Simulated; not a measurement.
# Twisted graphene double bilayer, 46.83° (152 atoms): cheaper and dearer calculations compared, part 2 of 2

One fixed geometry of twisted graphene double bilayer, 46.83° (152 atoms) is solved on a ladder of settings.

Kohn-Sham DFT, PBE+D3(BJ), PAW (set soft_2), plane waves.

So far. Step 7 (Another try, on a changed input): The fault in the input: a moment without spin polarisation (crystal.atoms[0].spin = 2.0 and starting moments = "other"). The fix is to switch spin polarisation on, or take the moment out. Step 8 (Changed: accuracy = "medium"): Forces differ from the reference by 0 meV/Å r.m.s. The change had no effect here: energy, forces and cycles are those of the reference.

## 10. What the reference run shows

The comparisons rest on this run, so its electronic structure is set out here.

The mean of these charges, 0.037 e, is only the charge that the projection spills.

Löwdin charges by element (they lack the spilled electrons, 0.037 e an atom on average):

| element | coordination | atoms | mean charge (e) | spread | least | most |
| --- | --- | --- | --- | --- | --- | --- |
| C | all | 152 | 0.0368 | 0.0028 | 0.0318 | 0.0407 |

By region:

| region | atoms | mean length of the force (eV/Å) |
| --- | --- | --- |
| layer 1 | 38 | 0.02 |
| layer 2 | 38 | 0.023 |
| layer 3 | 38 | 0.023 |
| layer 4 | 38 | 0.02 |

States in the cell by windows of 1 eV, zero at the Fermi level; the larger projections on atomic orbitals stand beside the total:

| from (eV) | to (eV) | total | C p | layer 1 | layer 4 | layer 2 | layer 3 | C s |
| --- | --- | --- | --- | --- | --- | --- | --- | --- |
| -18 | -17 | 25.0 | 8.8 | 6.1 | 6.1 | 6.2 | 6.2 | 15.8 |
| -17 | -16 | 14.5 | 5.8 | 3.5 | 3.5 | 3.6 | 3.6 | 8.5 |
| -16 | -15 | 33.0 | 14.5 | 8.2 | 8.2 | 8.1 | 8.1 | 18.0 |
| -15 | -14 | 27.6 | 11.8 | 6.8 | 6.8 | 6.9 | 6.9 | 15.6 |
| -14 | -13 | 23.8 | 14.1 | 5.9 | 5.9 | 5.9 | 5.9 | 9.4 |
| -13 | -12 | 19.6 | 13.1 | 4.9 | 4.9 | 4.8 | 4.8 | 6.3 |
| -12 | -11 | 36.0 | 24.5 | 8.9 | 8.9 | 8.9 | 8.9 | 11.1 |
| -11 | -10 | 16.9 | 12.7 | 4.1 | 4.1 | 4.2 | 4.2 | 4.1 |
| -10 | -9 | 20.2 | 16.6 | 5.0 | 5.0 | 5.1 | 5.1 | 3.5 |
| -9 | -8 | 49.3 | 41.2 | 12.1 | 12.1 | 12.4 | 12.4 | 7.6 |
| -8 | -7 | 34.7 | 32.6 | 8.6 | 8.6 | 8.5 | 8.5 | 1.6 |
| -7 | -6 | 80.6 | 75.7 | 20.4 | 20.4 | 19.6 | 19.6 | 4.2 |
| -6 | -5 | 50.1 | 48.9 | 11.9 | 11.9 | 13.0 | 13.0 | 0.8 |
| -5 | -4 | 44.0 | 43.1 | 11.2 | 11.2 | 10.7 | 10.7 | 0.7 |
| -4 | -3 | 40.4 | 40.2 | 10.6 | 10.6 | 9.6 | 9.6 | 0.1 |
| -3 | -2 | 33.2 | 33.1 | 8.1 | 8.1 | 8.4 | 8.4 | 0.0 |
| -2 | -1 | 15.6 | 15.6 | 3.6 | 3.6 | 4.2 | 4.2 | 0.0 |
| -1 | 0 | 5.5 | 5.4 | 1.4 | 1.4 | 1.3 | 1.3 | 0.0 |
| 0 | 1 | 6.2 | 6.2 | 1.4 | 1.4 | 1.7 | 1.7 | 0.0 |
| 1 | 2 | 24.8 | 24.0 | 6.1 | 6.1 | 5.9 | 5.9 | 0.0 |
| 2 | 3 | 21.3 | 20.5 | 5.1 | 5.1 | 5.1 | 5.1 | 0.0 |
| 3 | 4 | 30.0 | 24.7 | 6.2 | 6.2 | 6.2 | 6.2 | 0.0 |
| 4 | 5 | 17.9 | 7.9 | 1.8 | 1.8 | 2.1 | 2.1 | 0.0 |

Between -20 and -18 eV lie 38 more states.

The levels nearest the highest filled one (over half full), pooled over k-points and spins:

| level less the highest filled one (eV) | occupation |
| --- | --- |
| -0.436 | 2 |
| -0.434 | 2 |
| -0.0967 | 2 |
| -0.0963 | 2 |
| -8.0e-4 | 2 |
| 0 | 2 |
| 1.57 | 0 |
| 1.57 | 0 |
| 1.73 | 0 |
| 1.73 | 0 |
| 1.85 | 0 |
| 1.85 | 0 |

Planar average of the electrostatic potential energy along the normal, with the Fermi level as zero, after a running mean with a triangular window 4 Å wide at its base:

| height (Å) | potential energy (eV) |
| --- | --- |
| 0.0 | 4.27 |
| 0.7 | 4.27 |
| 1.3 | 4.27 |
| 2.1 | 4.27 |
| 2.7 | 4.27 |
| 3.4 | 4.26 |
| 4.2 | 4.17 |
| 4.8 | 3.47 |
| 5.5 | -0.33 |
| 6.1 | -4.61 |
| 6.9 | -8.82 |
| 7.6 | -7.01 |
| 8.2 | -3.68 |
| 9.0 | -2.82 |
| 9.6 | -5.36 |
| 10.3 | -8.98 |
| 11.0 | -6.68 |
| 11.6 | -3.48 |
| 12.4 | -3.01 |
| 13.0 | -5.78 |
| 13.7 | -9.06 |
| 14.5 | -6.27 |
| 15.1 | -3.21 |
| 15.8 | -3.13 |
| 16.4 | -6.11 |
| 17.2 | -9.03 |
| 17.9 | -5.66 |
| 18.5 | -1.38 |
| 19.3 | 3.01 |
| 19.9 | 4.10 |
| 20.6 | 4.25 |
| 21.3 | 4.27 |
| 21.9 | 4.27 |
| 22.7 | 4.27 |
| 23.3 | 4.27 |
| 24.0 | 4.27 |

Valence density in the ca plane at fractional y = 0.018, with atoms of C within 0.2 Å of it. It is the smooth field of the valence electrons, not physical close to the nuclei.

Ten even steps from '0' (0.0 e/Å³) to '9' (2.0 e/Å³), each cell a mean:
```
01121000002685200000121000001488410000000000
12563100001232100001465200001498410000000000
14895100000111000002697310001588510000000000
13674100000121000002698310001477410000000000
02453100002464100002597310000133100000000000
13663100002796200002697310000011000000000000
13885100002464100002697310000011000000000000
13674100001232100001344100000244200000000000
02332000001343100000111000001488410000000000
02332000002685200000111000001477410000000000
13664100002796200001243100001355310000000000
13895100002564100002597310001355310000000000
02442100001454100001476200001488410000000000
01111000002675200001243100001477310000000000
00111000002796200001233100001244200000000000
02342100001453100001465200000233100000000000
14785100000111000002597310001355210000000000
14895100000010000001475200001488410000000000
14895100001232100001354200001366310000000000
14895100002675200001475200000122100000000000
14885200013796200002697310000011000000000000
13664100002796200001475200000122100000000000
01221000002796200000122100001477310000000000
00000000013796200000000000001588510000000000
```
Columns run along c (16.0 Å, from fractional 0.25 to 0.92 of the cell), rows up along a (10.7 Å). Atoms in or near the plane, at fractional coordinates: C at (0.29, 0.28), C at (0.29, 0.14), C at (0.43, 0.00), C at (0.43, 0.14), C at (0.57, 0.75), C at (0.57, 0.88), C at (0.71, 0.00), C at (0.71, 0.88).

Electrostatic potential energy in the ca plane at fractional y = 0.018, with atoms of C within 0.2 Å of it. With pseudopotentials it is smooth inside the atoms' cores, unlike the true potential.

Ten even steps from '0' (-49 eV) to '9' (6 eV), each cell a mean:
```
99889999998424899999988999999622699999999999
98657999999878999998635899999733799999999999
96105899999989999997200699998300489999999999
97326999999888999998302799998511599999999999
98778999999777999998645899999877899999999999
97437999998536899998200699999999999999999999
97547999998646899998301799999999999999999999
98668999999878999999867899999877899999999999
98778999999778999999989999999611699999999999
98778999998757899999989999999611699999999999
97437999998536899999878999999866899999999999
97447999998546899998645899999755799999999999
98778999999767999998634899999733799999999999
99889999998314899999877999999866899999999999
99989999998203899999878999999877899999999999
98778999999767999999767899999888899999999999
96115899999989999998745899999755899999999999
95003899999999999998635899999733799999999999
97437999999878999999867899999866899999999999
96215899998314899998634899999988999999999999
94002899996001799998301799999999999999999999
97336999998425899999745899999888999999999999
99889999998425899999888999999633799999999999
99999999997001799999999999998300499999999999
```
Columns run along c (16.0 Å, from fractional 0.25 to 0.92 of the cell; values clipped at the 3rd and 97th percentile), rows up along a (10.7 Å). Atoms in or near the plane, at fractional coordinates: C at (0.29, 0.28), C at (0.29, 0.14), C at (0.43, 0.00), C at (0.43, 0.14), C at (0.57, 0.75), C at (0.57, 0.88), C at (0.71, 0.00), C at (0.71, 0.88).

Löwdin charges run from +0.03 to +0.04 e, about a mean that is the spilled charge alone. The potential stands 4.27 eV above the Fermi level over the upper face and 4.27 eV under the lower one, a reading of the work function, with no dipole correction. The Fermi level falls in a spacing of 1.6 eV between levels, so it is uncertain by that much.

## 11. Distances and neighbours

Bonds and neighbours are counted at the geometry of the runs.

Normalised to the volume that the atoms fill. Pair distribution function in bins of 0.2 Å:

| r (Å) | total |
| --- | --- |
| 1.40 | 4.67 |
| 1.60 | 0.00 |
| 1.80 | 0.00 |
| 2.00 | 0.00 |
| 2.20 | 0.00 |
| 2.40 | 3.10 |
| 2.60 | 0.00 |
| 2.80 | 1.19 |
| 3.00 | 0.00 |
| 3.20 | 0.00 |
| 3.40 | 0.29 |
| 3.60 | 1.27 |
| 3.80 | 1.49 |
| 4.00 | 0.21 |
| 4.20 | 1.78 |
| 4.40 | 0.88 |
| 4.60 | 0.16 |
| 4.80 | 0.15 |
| 5.00 | 2.05 |
| 5.20 | 0.89 |
| 5.40 | 0.45 |
| 5.60 | 0.44 |
| 5.80 | 0.12 |
| 6.00 | 0.37 |
| 6.20 | 1.37 |
| 6.40 | 0.13 |
| 6.60 | 1.35 |
| 6.80 | 0.26 |

Bonds by pair of elements; cutoffs follow the first minimum of g(r), held within bounds set by covalent radii, and pairs that aren't listed don't count as bonded:

| pair A-B | cutoff (Å) | bonds | mean length (Å) | spread (Å) | shortest (Å) | B about A | A about B |
| --- | --- | --- | --- | --- | --- | --- | --- |
| C-C | 1.82 | 228 | 1.42 | 0 | 1.42 | 3 | 3 |

How many atoms have how many bonded neighbours:

| element | mean | 3 |
| --- | --- | --- |
| C | 3 | 152 |

With the cutoffs above, all C atoms have 3 bonded neighbours.

A closer look about C29, picked at random: 10 atoms, nearest first, numbered in the order of the input, with positions taken from that point.

| atom | x | y | z | distance (Å) | bonds | Löwdin charge (e) |
| --- | --- | --- | --- | --- | --- | --- |
| C29 | 0.00 | 0.00 | 0.00 | 0.00 | 3 | 0.04 |
| C32 | 0.56 | 1.30 | 0.00 | 1.42 | 3 | 0.04 |
| C24 | -1.41 | -0.16 | 0.00 | 1.42 | 3 | 0.04 |
| C30 | 0.85 | -1.14 | 0.00 | 1.42 | 3 | 0.04 |
| C19 | 0.28 | -2.44 | 0.00 | 2.46 | 3 | 0.04 |
| C37 | 1.98 | 1.47 | 0.00 | 2.46 | 3 | 0.04 |
| C35 | 2.26 | -0.98 | 0.00 | 2.46 | 3 | 0.04 |
| C31 | -0.28 | 2.44 | 0.00 | 2.46 | 3 | 0.04 |
| C21 | -1.98 | -1.47 | 0.00 | 2.46 | 3 | 0.04 |
| C23 | -2.26 | 0.98 | 0.00 | 2.46 | 3 | 0.04 |

The column of bonds counts only the pairs C-C within 1.82 Å; other neighbours, such as metal atoms beside each other in a compound, aren't counted, and periodic images can show an atom twice.

## 12. Outcome

- free energy per atom: -251.0701 eV/atom
- r.m.s. force component: 0.01343 eV/Å
- potential in mid-vacuum, over the Fermi level: 4.266 eV
- wall time of the 6 DFT runs: 5.3 min

What this shows: Accuracy = "medium" had no effect here: forces stay within 0.002 meV/Å and the energy within 0.002 meV/atom. Among the changes of functional, dispersion, potentials or spin set against this reference that can be judged, functional BLYP+D3(BJ) moves the forces most, by 9.4 meV/Å r.m.s. Left aside here: spin polarised (0.005 meV/Å). The setting cutoff 200 eV changes forces by 19 meV/Å r.m.s.

No gap is quoted: the bands of a honeycomb sheet meet or nearly meet at one point of the zone, so the spacing of levels depends on whether the mesh holds it and on how the neighbours disturb the sheet. The potential stands 4.27 eV above the Fermi level over the upper face and 4.27 eV under the lower one, a reading of the work function, with no dipole correction. The Fermi level falls in a spacing of 1.6 eV between levels, so it is uncertain by that much. With the cutoffs above, all C atoms have 3 bonded neighbours.

What to keep in mind: In the spin-polarised runs the search for a state of lower energy was switched off.

Measured cost of this study's runs, whether or not they are used above (C, 152 atoms), all on 8 threads of Intel Xeon Platinum 8488C (Sapphire Rapids), shared host:

| run | level | k-mesh | cutoff | runs | wall time |
| --- | --- | --- | --- | --- | --- |
| SCF and DOS | PBE+D3(BJ) | 2×2×1 | 420 eV | 2 | 48 s each |
| SCF and DOS | PBE+D3(BJ), spin-polarised | 2×2×1 | 420 eV | 1 | 55 s |
| SCF and DOS | PBE+D3(BJ) | 2×2×1 | 780 eV | 1 | 1.9 min |
| SCF and DOS | BLYP+D3(BJ) | 2×2×1 | 420 eV | 1 | 42 s |
| SCF and DOS (altered settings) | PBE+D3(BJ) | 2×2×1 | 200 eV | 1 | 16 s |
| SCF (ended with an error) | PBE+D3(BJ) | – | – | 1 | 0.03 s |

[Logs are printed without paths, hosts, clocks, repeated set-up lines and the standing remarks that a program may print on its own settings, such as how far it seeks lower states.]

[Hosts, paths, dates, database ids (printed as entryN), source tags and the programs' standing remarks are cut or masked in the printed files.]
